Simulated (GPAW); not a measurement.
## 2H-NbSSe monolayer: dipole along the normal against field, fitted and tested on a withheld row

System: 2H-NbSSe monolayer, 1 Se, 1 Nb and 1 S in the cell. Cell as run: a = 3.410, b = 3.410, c = 17.228 Å, angles 90.0, 90.0, 120.0°, 3 atoms. From the study “2H-NbSSe monolayer in an electric field”.

Method: GPAW, PAW setups; layer in a repeated cell with vacuum, relaxation of atoms and in-plane cell; induced dipole against applied field (GPAW 26.7.0). Settings shared by all rows: cutoff 400 eV. The relaxation of atoms and cell ran in a fully periodic cell without the dipole layer, so the atoms of this polar layer felt a small spurious field. The cell holds an odd number of electrons, so without spin polarisation it must come out metallic and without a moment, whatever its true state. The layer's cell and atoms come from the relaxation; spin-orbit coupling and temperature are left out.

The table, with one value held back:

| field (V/Å) | dipole along the normal (e·Å) |
| --- | --- |
| -0.2 | -0.0719 |
| -0.1 | ? |
| -0.05 | -0.0275 |
| 0 | -0.0126 |
| 0.05 | 0.0022 |
| 0.1 | 0.0170 |
| 0.2 | 0.0467 |
| 0.3 | 0.0764 |

Q: Fit the rows given and predict the dipole along the normal at field = -0.1 V/Å.

**Law.** In a weak field the induced dipole is proportional to the field, so the points should lie on a straight line whose intercept is the permanent dipole. In symbols, p = c0 + c1 F, with dipole along the normal in e·Å.

**Fit.** Least squares on 7 rows: the means are 0.0571429 for F and 0.00432857 for the value; the sums about the means are Sxx = 0.162143 and Sxy = 0.0480936. So c1 = Sxy/Sxx = 0.296612 and c0 = 0.00432857 − c1 × 0.0571429 = -0.012621.

| field (V/Å) | computed | fit | computed − fit |
| --- | --- | --- | --- |
| -0.2 | -0.0719 | -0.07194 | 0.00004 |
| -0.05 | -0.0275 | -0.02745 | -0.00005 |
| 0 | -0.0126 | -0.01262 | 0.00002 |
| 0.05 | 0.0022 | 0.00221 | -0.00001 |
| 0.1 | 0.0170 | 0.01704 | -0.00004 |
| 0.2 | 0.0467 | 0.04670 | 0.00000 |
| 0.3 | 0.0764 | 0.07636 | 0.00004 |

The slope, 0.297 e Å²/V, is the response of the cell; times 14.40 eV Å it is a polarisability volume α of 4.27 Å³. Over the cell's area of 10.07 Å², 4πα/A = 5.33 Å, which in a slab model is d (1 − 1/ε).

**Prediction.** At field = -0.1 V/Å the law predicts -0.04228 e·Å. The computed value is -0.0423 e·Å, within one unit of its last digit of the prediction. The row lies between fitted rows, so this is an interpolation. The miss is of the size of the rounding of the printed values.

Measured cost of this study's runs, whether or not they are used above (GPAW, whole script, PBE, NbSeS, 3 atoms, k-mesh 9×9, cutoff 400 eV): 8 runs, 14 to 40 s each, on 1 thread of Arm Neoverse V1, shared host.

[Hosts, paths, dates, database ids (printed as entryN), source tags and the programs' standing remarks are cut or masked in the printed files.]
